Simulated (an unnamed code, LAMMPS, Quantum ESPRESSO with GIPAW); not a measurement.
# 27Al and 17O NMR of a model of aluminate glass

Aim: build a small model, relax it by DFT, and compute the NMR parameters of every atom, sorted by its surroundings. The system is an aluminate glass of 28 atoms, Al8Ba4O16.

### Step 1. Making the glass

A disordered network takes many picoseconds of dynamics to form, which is cheap only with a classical potential.

4 Al2O3 and 4 BaO are placed at random in a cube, melted at 4000 K and cooled at 50 K/ps under a pair potential with partial charges, then annealed from 600 K and put through a short minimisation. The parameters are a working set for making starting structures, not a validated force field for this composition.

glass.data

```
glass

28 atoms
3 atom types

0 7.4650 xlo xhi
0 7.4650 ylo yhi
0 7.4650 zlo zhi

Masses

1 26.982 # Al
2 137.327 # Ba
3 15.999 # O

Atoms # charge

1 1 1.8000 3.4970 1.4575 6.5953
2 1 1.8000 7.4507 6.1739 4.1570
3 1 1.8000 2.3958 3.5099 7.0070
4 1 1.8000 6.7604 4.8922 0.2814
5 1 1.8000 4.8685 5.1369 4.6012
6 1 1.8000 5.8480 1.2452 6.2547
7 1 1.8000 6.3189 0.5543 3.2333
8 1 1.8000 4.1016 2.2186 1.1277
9 2 1.2000 2.2991 1.1958 4.5335
10 2 1.2000 3.7601 7.2468 0.2632
11 2 1.2000 5.0191 5.2329 2.4171
12 2 1.2000 2.1528 7.0146 1.7749
13 3 -1.2000 2.7168 4.7871 4.2079
14 3 -1.2000 2.2475 4.9819 2.3098
15 3 -1.2000 0.3859 0.0536 0.0879
16 3 -1.2000 0.7735 1.4944 3.5091
17 3 -1.2000 6.7477 2.4044 1.0755
18 3 -1.2000 3.2991 5.8217 6.1089
19 3 -1.2000 3.1487 1.1905 2.2876
20 3 -1.2000 1.3632 1.4038 0.6871
21 3 -1.2000 4.6167 2.7576 4.4995
22 3 -1.2000 6.8443 2.7766 5.8290
23 3 -1.2000 0.7889 3.3760 3.7900
24 3 -1.2000 7.4053 5.6708 5.9060
25 3 -1.2000 5.4241 1.0927 0.5488
26 3 -1.2000 1.4804 2.9204 2.0360
27 3 -1.2000 5.7352 3.5345 2.9553
28 3 -1.2000 4.5925 4.9582 7.4155
```

in.glass

```
units metal
atom_style charge
boundary p p p
read_data glass.data
pair_style hybrid/overlay coul/dsf 0.25 8.0 pedone 5.5
pair_coeff * * coul/dsf
pair_coeff 1 1 pedone 0 1 1 20 # Al-Al
pair_coeff 1 2 pedone 0 1 1 20 # Al-Ba
pair_coeff 1 3 pedone 0.361581 1.900442 2.164818 0.9 # Al-O
pair_coeff 2 2 pedone 0 1 1 20 # Ba-Ba
pair_coeff 2 3 pedone 0.065011 1.547596 3.39341 5 # Ba-O
pair_coeff 3 3 pedone 0.042395 1.379316 3.618701 22 # O-O
neigh_modify every 1 delay 0 check yes one 4000
minimize 1e-6 1e-6 300 3000
reset_timestep 0
timestep 0.001
velocity all create 4000 6470 mom yes rot yes
thermo_style custom step temp pe press vol density
thermo 5000
fix 1 all nvt temp 4000 4000 0.1
run 20000
unfix 1
timestep 0.002
thermo 3083
dump 1 all custom 7400 quench.dump id type xs ys zs
dump_modify 1 sort id
fix 2 all nvt temp 4000 300 0.1
run 37000
unfix 2
undump 1
thermo 2500
fix 3 all npt temp 600 300 0.1 iso 1.0 1.0 1.0
run 15000
unfix 3
fix 4 all box/relax iso 0.0
minimize 1e-10 1e-8 2000 20000
write_dump all custom final.dump id type xs ys zs modify sort id
```

Started as:

```sh
$ lmp -in in.glass -log none -nocite
```

Numbers of over 12 decimals in the logs are rounded to 6 here.

Log:

```text
LAMMPS
  orthogonal box = (0 0 0) to (7.465 7.465 7.465)
  28 atoms
   Step          Temp          E_pair         E_mol          TotEng         Press
         0   0             -116.2825       0             -116.2825       394650.75
        81   0             -321.77387      0             -321.77387     -11553.173
81 steps with 28 atoms
Minimization stats:
  Stopping criterion = linesearch alpha is zero
  Energy initial, next-to-last, final =
     -116.282497542129  -321.773874093561  -321.773874093561
   Step          Temp          PotEng         Press          Volume        Density
         0   4000          -321.77387      24290.958      415.99627      4.0761327
      5000   3273.8589     -304.2938       10814.468      415.99627      4.0761327
     10000   3551.436      -299.34773      47782.049      415.99627      4.0761327
     15000   3004.4814     -304.05819      46105.06       415.99627      4.0761327
     20000   3431.5669     -305.20209      54716.191      415.99627      4.0761327
20000 steps with 28 atoms
   Step          Temp          PotEng         Press          Volume        Density
     20000   3431.5669     -305.20209      54716.191      415.99627      4.0761327
     21581   4603.5167     -309.86667     -779.90917      415.99627      4.0761327
     24664   3474.0392     -305.8232       19590.271      415.99627      4.0761327
     27747   3161.9392     -307.89578      56436.353      415.99627      4.0761327
     30830   2933.6877     -311.50623      19226.705      415.99627      4.0761327
     33913   2202.9042     -309.06354      19210.097      415.99627      4.0761327
     36996   3021.0468     -313.78727     -12048.573      415.99627      4.0761327
     40079   1881.4824     -316.57435     -20541.524      415.99627      4.0761327
     43162   1566.7184     -314.56117     -26768.064      415.99627      4.0761327
     46245   1108.1951     -320.018       -27905.253      415.99627      4.0761327
     49328   1235.2843     -320.35137     -6713.3004      415.99627      4.0761327
     52411   684.92285     -321.09087     -12974.713      415.99627      4.0761327
     55494   386.79423     -321.43274     -27142.383      415.99627      4.0761327
     57000   231.17354     -322.48089     -35241.573      415.99627      4.0761327
37000 steps with 28 atoms
   Step          Temp          PotEng         Press          Volume        Density
     57000   231.17354     -322.48089     -35241.573      415.99627      4.0761327
     57500   705.41357     -321.76049      15097.823      398.66565      4.2533286
     60000   638.81761     -322.59509      2073.0054      396.68598      4.2745548
     62500   662.44661     -321.99839      5122.3681      401.9011       4.2190877
     65000   396.03164     -322.28279     -11998.853      399.74492      4.241845
     67500   361.87678     -322.3945      -17043.561      403.97115      4.1974681
     70000   315.45112     -322.49633     -16876.439      401.23029      4.2261416
     72000   334.54482     -322.72823      70.049905      398.88131      4.2510289
15000 steps with 28 atoms
WARNING: Energy due to 1 extra global DOFs will be included in minimizer energies
   Step          Temp          PotEng         Press          Volume        Density
     72000   334.54482     -322.72823      70.049905      398.88131      4.2510289
     72100   334.54482     -323.73666      3481.0379      392.74649      4.3174313
100 steps with 28 atoms
Minimization stats:
  Stopping criterion = energy tolerance
  Energy initial, next-to-last, final =
     -322.728231511658  -323.736664256247  -323.736664283627
```

### Step 2. Relaxation by DFT

Shieldings move by ppm for hundredths of an ångström, so the atoms must first be relaxed by DFT. Cell and atoms are free.

This step: DFT, PBE, plane waves, PAW, scalar-relativistic, relaxation; PAW set soft_1 (unnamed code).

input.yaml

```yaml
crystal:
  lattice:
    - [7.3232541066, 0.0, 0.0]
    - [0.0, 7.3232541066, 0.0]
    - [0.0, 0.0, 7.3232541066]
  atoms:
    - { symbol: Al, position: [0.910753, 0.910866, 0.478743] }
    - { symbol: Al, position: [0.321705, 0.401287, 0.826838] }
    - { symbol: Al, position: [0.137646, 0.996864, 0.168195] }
    - { symbol: Al, position: [0.572825, 0.731527, 0.668597] }
    - { symbol: Al, position: [0.420334, 0.278071, 0.233772] }
    - { symbol: Al, position: [0.465874, 0.02394, 0.919316] }
    - { symbol: Al, position: [0.78898, 0.208294, 0.176149] }
    - { symbol: Al, position: [0.288745, 0.04811, 0.563924] }
    - { symbol: Ba, position: [0.783656, 0.286508, 0.72091] }
    - { symbol: Ba, position: [0.966444, 0.718514, 0.911011] }
    - { symbol: Ba, position: [0.087918, 0.484704, 0.374662] }
    - { symbol: Ba, position: [0.578731, 0.716438, 0.213382] }
    - { symbol: O, position: [0.071589, 0.990519, 0.626838] }
    - { symbol: O, position: [0.024049, 0.827609, 0.284897] }
    - { symbol: O, position: [0.302659, 0.387551, 0.064347] }
    - { symbol: O, position: [0.482027, 0.411944, 0.402174] }
    - { symbol: O, position: [0.635193, 0.888602, 0.846025] }
    - { symbol: O, position: [0.421289, 0.856329, 0.540085] }
    - { symbol: O, position: [0.781976, 0.728126, 0.553223] }
    - { symbol: O, position: [0.501669, 0.548186, 0.789491] }
    - { symbol: O, position: [0.801943, 0.106249, 0.391137] }
    - { symbol: O, position: [0.567763, 0.142668, 0.102342] }
    - { symbol: O, position: [0.967154, 0.11045, 0.06103] }
    - { symbol: O, position: [0.120583, 0.449365, 0.725823] }
    - { symbol: O, position: [0.291975, 0.907488, 0.018107] }
    - { symbol: O, position: [0.258026, 0.126255, 0.333346] }
    - { symbol: O, position: [0.393251, 0.173269, 0.748606] }
    - { symbol: O, position: [0.801485, 0.434103, 0.132331] }
  symmetry: { detect: false }
kpoints:
  mp_grid: { grid: [2, 2, 2] }
scf:
  occupations: { method: fermi_dirac, width: 0.05 }
hamiltonian:
  xc: pbe
  pseudopotentials: { kind: paw, paw: { folder: soft_1 } }
output:
  forces: true
  stress: true
relax:
  f_tol: 0.04
  max_steps: 100
  escape_saddle: false
  cell: { stress_tol: 0.4, fix: [] }
```

Started as:

```sh
$ dft run input.yaml --threads 4 --pin off --max-ram 16384MiB --backend cpu --events-out ev --progress --plain --runs-dir out
```

Log:

```text
Engine: dft, x86_64-unknown-linux-gnu
Pseudopotentials: kind: paw
Pseudopotential: Al, paw, valence charge 3, recommended cutoff 420 eV (normal), soft_1/Al.paw
Pseudopotential: Ba, paw, valence charge 10, recommended cutoff 420 eV (normal), soft_1/Ba.paw
Pseudopotential: O, paw, valence charge 6, recommended cutoff 420 eV (normal), soft_1/O.paw
Functional definition: PBE
  parameter kappa = 0.804
  parameter beta = 0.066725
  exchange = pbe_x(kappa = kappa, mu = beta*pi^2/3)
  correlation = pbe_c(beta = beta)
Crystal: 28 atoms, lattice volume = 392.746 Å³
Basis set: ecut = 420 eV, 7689 PW (Γ), exchange–correlation on 100×100×100 points (8 copies of the dense FFT grid, shifted against one another)
Bands: 108, of which v1, the nominal top of the filled ones, is band 80 counted from 1 (79 counted from 0)
Symmetry: 1 space group operations
k-points: 8
Non-local potential: Al, projectors of the file, l = 0: 2, l = 1: 2, l = 2: 1
Non-local potential: Ba, projectors of the file, l = 0: 3, l = 1: 2, l = 2: 2, l = 3: 2
Non-local potential: O, projectors of the file, l = 0: 2, l = 1: 2, l = 2: 1
PAW form: soft (Blöchl's): semilocal exchange-correlation on the pseudo side does not see the compensation charge
PAW one-centre angular grid: Al, 110 points (default); XC on 64 Gauss nodes
PAW one-centre angular grid: Ba, 194 points (default); XC on 64 Gauss nodes
PAW one-centre angular grid: O, 110 points (default); XC on 64 Gauss nodes
Initial density: superposition of atomic densities (chi_scale 0.1, normalization cell, long waves kept (reshape's long-wave potential 0.36 eV rms))
Initial wavefunctions: pseudopotential atomic-orbital guess
Functional: x = pbe(κ = 0.804, μ = 0.219515), c = pbe(β = 0.066725)
SCF iter   1: F=—  HF=-37227.601642 eV  |F-HF|=—  |Δ(HF+E_count)|=         —  Δρ=6.58e-2  dr2=3.14e1  ethr=3.10e-3  ⟨swp⟩=8.8  Hψ=4721  notcnv=0  defer=109
preconditioner: auto → Resta (q_TF=auto, 2.349 Å⁻¹)  ε∞=4.3  [insulator: Δε(μ)=2.654 eV  Ē_g=12.746 eV  σ=0.050 eV  W_gap=1.00  n_scr=80 (ndim 8)  ℏωp=23.1 eV  f_vac=0.000  D(μ)=0.00/eV (n_scr^D=0)  ε∞_Penn≈4.3]
SCF iter   2: F=—  HF=-37220.570347 eV  |F-HF|=—  |Δ(HF+E_count)|=    7.03e0  Δρ=3.51e-2  dr2=9.89e0  ethr=3.10e-3  ⟨swp⟩=3.0  Hψ=1692  notcnv=0  defer=181
SCF iter   3: F=—  HF=-37217.996937 eV  |F-HF|=—  |Δ(HF+E_count)|=    2.57e0  Δρ=2.10e-2  dr2=2.34e0  ethr=3.10e-3  ⟨swp⟩=5.4  Hψ=1314  notcnv=0  defer=181
SCF iter   4: F=—  HF=-37217.461864 eV  |F-HF|=—  |Δ(HF+E_count)|=   5.35e-1  Δρ=5.93e-3  dr2=1.10e-1  ethr=1.46e-3  ⟨swp⟩=4.1  Hψ=1625  notcnv=0  defer=175
SCF iter   5: F=—  HF=-37217.487972 eV  |F-HF|=—  |Δ(HF+E_count)|=   2.61e-2  Δρ=3.93e-3  dr2=5.36e-2  ethr=6.85e-5  ⟨swp⟩=2.0  Hψ=1346  notcnv=0  defer=175
SCF iter   6: F=—  HF=-37217.483998 eV  |F-HF|=—  |Δ(HF+E_count)|=   3.97e-3  Δρ=7.20e-4  dr2=2.70e-3  ethr=3.35e-5  ⟨swp⟩=2.0  Hψ=1394  notcnv=0  defer=175
SCF iter   7: F=—  HF=-37217.485420 eV  |F-HF|=—  |Δ(HF+E_count)|=   1.42e-3  Δρ=4.97e-4  dr2=8.27e-4  ethr=1.69e-6  ⟨swp⟩=2.0  Hψ=1367  notcnv=0  defer=175
SCF iter   8: F=—  HF=-37217.485455 eV  |F-HF|=—  |Δ(HF+E_count)|=   3.55e-5  Δρ=1.61e-4  dr2=1.09e-4  ethr=5.17e-7  ⟨swp⟩=2.0  Hψ=1297  notcnv=0  defer=175
SCF iter   9: F=—  HF=-37217.485467 eV  |F-HF|=—  |Δ(HF+E_count)|=   1.24e-5  Δρ=5.12e-5  dr2=1.11e-5  ethr=6.79e-8  ⟨swp⟩=2.0  Hψ=1193  notcnv=0  defer=175
SCF iter  10: F=—  HF=-37217.484653 eV  |F-HF|=—  |Δ(HF+E_count)|=   8.15e-4  Δρ=4.15e-5  dr2=5.67e-6  ethr=6.92e-9  ⟨swp⟩=2.0  Hψ=1297  notcnv=0  defer=175
SCF iter  11: F=—  HF=-37217.484653 eV  |F-HF|=—  |Δ(HF+E_count)|=   1.31e-7  Δρ=1.06e-5  dr2=5.22e-7  ethr=3.54e-9  ⟨swp⟩=2.0  Hψ=1193  notcnv=0  defer=175
SCF iter  12: F=—  HF=-37217.484653 eV  |F-HF|=—  |Δ(HF+E_count)|=   3.39e-7  Δρ=6.53e-6  dr2=1.26e-7  ethr=6.25e-11  ⟨swp⟩=4.1  Hψ=2681  notcnv=0
[...]
SCF converged after 5 iterations
Free energy (F): -37219.747322 eV
Harris-Foulkes:  -37219.747322 eV  (|F-HF|=9.42e-9)
Internal energy: -37219.747322 eV  (E = F + TS)
E sigma→0 (E₀):  -37219.747322 eV
Fermi energy:    7.273455 eV
--- Per-component energies (eV) ---
  E_band       = -349.801172
  E_kinetic    = 3563.400342
  E_local      = -7889.924282  (includes V_loc(G=0)·N_el)
  E_nonlocal   = 1290.267518
  E_hartree    = 2906.140907
  E_xc         = -2257.922904
  E_vxc        = -2230.306874  (∫ρ·V_xc dr)
  E_paw        = -27146.322839  (= ΣΔE_a)
  E_vpaw       = -895.531339  (= ΣTr[D̂ρ^β])
  E_aug_tail   = 0.012397  (compensation charges beyond the density's cutoff)
  E_ewald      = -7685.398461
  E_smearing   = -0.000000  (= −TS)
  E_closure    = -0.000000  (closes the sum)
  Σ components = -37219.747322   (vs F -37219.747322, Δ=0.00e0)
--- Forces (eV/Å), atoms counted from 1 ---
  atom   1  Al    -0.01318681    -0.01640314    -0.00069223
  atom   2  Al     0.00578440    -0.00339731    -0.00285833
  atom   3  Al     0.01972066    -0.01081774    -0.01466886
  atom   4  Al     0.00785820     0.00149479     0.00364348
  atom   5  Al     0.02119451     0.00021366    -0.02172854
  atom   6  Al     0.01488631    -0.00434488     0.02963638
  atom   7  Al    -0.03106519     0.02267736    -0.00294122
  atom   8  Al    -0.00063419    -0.00063726    -0.00288831
  atom   9  Ba    -0.00266549     0.00886582     0.00666958
  atom  10  Ba    -0.01026687    -0.00759207     0.00524659
  atom  11  Ba     0.00395392    -0.00928766    -0.00863432
  atom  12  Ba    -0.00686351     0.00305220     0.00042420
  atom  13  O      0.00900113     0.01097714    -0.00611875
  atom  14  O      0.00369495    -0.00194551     0.00648243
[...]
atom  24  O      0.00247708    -0.00437505     0.00074161
  atom  25  O     -0.01244688     0.00539244     0.00154081
  atom  26  O     -0.00077955    -0.00758601     0.00796933
  atom  27  O     -0.00658214     0.00804787    -0.00787167
  atom  28  O      0.01279938    -0.00184470     0.00723863
  max |Σ_I F_I| component: 1.00e-5 eV/Å
--- Stress (GPa, compression-positive) ---
        0.115652      -0.112974      -0.088155
       -0.112971       0.015259       0.066312
       -0.088160       0.066318       0.037073
  P = ⅓ Tr σ = 0.0560 GPa (0.560 kbar)
--- Relaxed structure (15 steps of the walk, 15 accepted, 2 SCFs on fresh bases) ---
  F+E_penalty+E_count = -37219.74732155 eV   max|allowed force component| = 3.107e-2 eV/Å   (the final SCF, on the basis selected at the relaxed cell)
  cell:  # Å, volume = 423.4009 Å³
    - [7.578588, -0.213131, -0.297377]
    - [-0.213131, 7.493311, 0.343264]
    - [-0.297377, 0.343264, 7.488340]
  atoms:
    - { symbol: Al, position: [0.904708, 0.915336, 0.486944] }
    - { symbol: Al, position: [0.313671, 0.382578, 0.811367] }
    - { symbol: Al, position: [0.108200, 1.013369, 0.170339] }
    - { symbol: Al, position: [0.561895, 0.739821, 0.689138] }
    - { symbol: Al, position: [0.415133, 0.275408, 0.218997] }
    - { symbol: Al, position: [0.450266, 0.017063, 0.944067] }
    - { symbol: Al, position: [0.801813, 0.226899, 0.177582] }
    - { symbol: Al, position: [0.280585, 0.024119, 0.564654] }
    - { symbol: Ba, position: [0.748324, 0.312797, 0.654303] }
    - { symbol: Ba, position: [1.023111, 0.681690, 0.896120] }
    - { symbol: Ba, position: [0.173237, 0.546093, 0.380182] }
    - { symbol: Ba, position: [0.643340, 0.689703, 0.215474] }
    - { symbol: O, position: [0.077940, 0.950632, 0.647927] }
    - { symbol: O, position: [-0.00463385, 0.833329, 0.297524] }
    - { symbol: O, position: [0.290643, 0.394390, 0.043674] }
    - { symbol: O, position: [0.511086, 0.412442, 0.375333] }
    - { symbol: O, position: [0.592374, 0.863230, 0.881812] }
    - { symbol: O, position: [0.403730, 0.840196, 0.534055] }
    - { symbol: O, position: [0.766752, 0.737683, 0.584870] }
    - { symbol: O, position: [0.505562, 0.515826, 0.759418] }
    - { symbol: O, position: [0.808143, 0.117045, 0.401868] }
    - { symbol: O, position: [0.567755, 0.160780, 0.100105] }
    - { symbol: O, position: [0.938622, 0.123556, 0.044286] }
    - { symbol: O, position: [0.113406, 0.448640, 0.694843] }
    - { symbol: O, position: [0.266867, 0.914676, 0.052114] }
    - { symbol: O, position: [0.247000, 0.136807, 0.337962] }
    - { symbol: O, position: [0.380261, 0.160533, 0.745293] }
    - { symbol: O, position: [0.856449, 0.459198, 0.165051] }
```

The job ended after 44 s (4 threads of Intel Xeon 6975P-C (Granite Rapids), shared host; peak memory 1.4 GiB; 2.8 min of CPU time).

Step by step:

| step | energy less that of the first step (eV) | largest force component (eV/Å) | pressure (GPa) | volume (Å³) |
| --- | --- | --- | --- | --- |
| 1 | 0.0000 | 2.2589 | 9.19 | 392.75 |
| 2 | -1.1855 | 1.1871 | 5.59 | 399.97 |
| 3 | -1.7616 | 0.8493 | 0.20 | 414.62 |
| 4 | -1.9657 | 0.5900 | 0.05 | 414.72 |
| 5 | -2.0680 | 0.1822 | -0.31 | 419.61 |
| 6 | -2.0919 | 0.1010 | 0.06 | 418.17 |
| 7 | -2.0976 | 0.0253 | -0.01 | 418.09 |
| 8* | -2.1894 | 0.0236 | 0.35 | 418.09 |
| 9 | -2.1963 | 0.1009 | 0.20 | 420.13 |
| 10 | -2.1981 | 0.0857 | -0.06 | 421.78 |
| 11 | -2.2056 | 0.1037 | -0.01 | 421.59 |
| 12 | -2.2102 | 0.1793 | 0.11 | 421.41 |
| 13 | -2.2172 | 0.1398 | 0.10 | 421.25 |
| 14 | -2.2379 | 0.1046 | -0.01 | 422.25 |
| 15 | -2.2397 | 0.0503 | -0.04 | 423.86 |
| 16 | -2.2415 | 0.0303 | 0.01 | 423.40 |
| 17* | -2.2627 | 0.0311 | 0.06 | 423.40 |

Relaxation steps marked * repeat the geometry before them on a plane-wave basis chosen anew for their cell, so energy and pressure can jump there.

| cell as run | before | after | change |
| --- | --- | --- | --- |
| a (Å) | 7.323 | 7.587 | +3.6 % |
| b (Å) | 7.323 | 7.504 | +2.5 % |
| c (Å) | 7.323 | 7.502 | +2.4 % |
| α (°) | 90.00 | 84.69 | -5.9 % |
| β (°) | 90.00 | 94.59 | +5.1 % |
| γ (°) | 90.00 | 93.34 | +3.7 % |
| volume (Å³/atom) | 14.03 | 15.12 | +7.8 % |

The atoms that moved most (Å, as changes of fractional coordinates times the final cell):

| atom | dx | dy | dz | length |
| --- | --- | --- | --- | --- |
| Ba11 | 0.632 | 0.444 | 0.037 | 0.773 |
| Ba9 | -0.254 | 0.182 | -0.479 | 0.572 |
| Ba10 | 0.442 | -0.293 | -0.141 | 0.549 |
| Ba12 | 0.495 | -0.213 | -0.013 | 0.539 |
| O28 | 0.401 | 0.188 | 0.237 | 0.503 |
| O17 | -0.330 | -0.169 | 0.272 | 0.460 |
| O20 | 0.045 | -0.254 | -0.237 | 0.350 |
| O25 | -0.202 | 0.071 | 0.265 | 0.340 |

The relaxed structure:

```xyz
28
Lattice="7.5786 -0.2131 -0.2974 -0.2131 7.4933 0.3433 -0.2974 0.3433 7.4883" Properties=species:S:1:pos:R:3 pbc="T T T"
Al    6.5165    6.8332    3.6916
Al    2.0544    3.0784    6.1138
Al    0.5534    7.6289    1.5912
Al    3.8958    5.6605    5.2474
Al    3.0223    2.0504    1.6110
Al    3.1280    0.3560    6.9414
Al    5.9754    1.5903    1.1692
Al    1.9534    0.3148    4.1532
Ba    5.4100    2.4090    4.7845
Ba    7.3420    5.1977    6.6402
Ba    1.0834    4.1856    2.9829
Ba    4.6645    5.1050    1.6590
O     0.1954    7.3292    5.1550
O    -0.3012    6.3475    2.5154
O     2.1056    2.9083    0.3760
O     3.6738    3.1105    2.8002
O     4.0431    6.6449    6.7235
O     2.7218    6.3931    4.1675
O     5.4797    5.5650    4.4049
O     3.4957    4.0182    5.7135
O     5.9801    0.8428    2.8092
O     4.2387    1.1181    0.6360
O     7.0739    0.7410    0.0949
O     0.5572    3.5761    5.3235
O     1.8120    6.8150    0.6249
O     1.7423    1.0885    2.5043
O     2.6260    1.3777    5.5230
O     6.3437    3.3150    1.1389
```

(Continued in part 2 of 3.)

[Banner, clock, file and message-heading lines were taken out of the pw.x and gipaw.x logs.]

[Logs are printed without paths, hosts, clocks, repeated set-up lines and the standing remarks that a program may print on its own settings, such as how far it seeks lower states.]

[Hosts, paths, dates, database ids (printed as entryN), source tags and the programs' standing remarks are cut or masked in the printed files.]

[Where a shifted k mesh is named, it is that of the shielding runs; field gradients and relaxations by the unnamed code can have run on the unshifted mesh.]

[This study's Quantum ESPRESSO runs used a patched development version (8.0dev).]
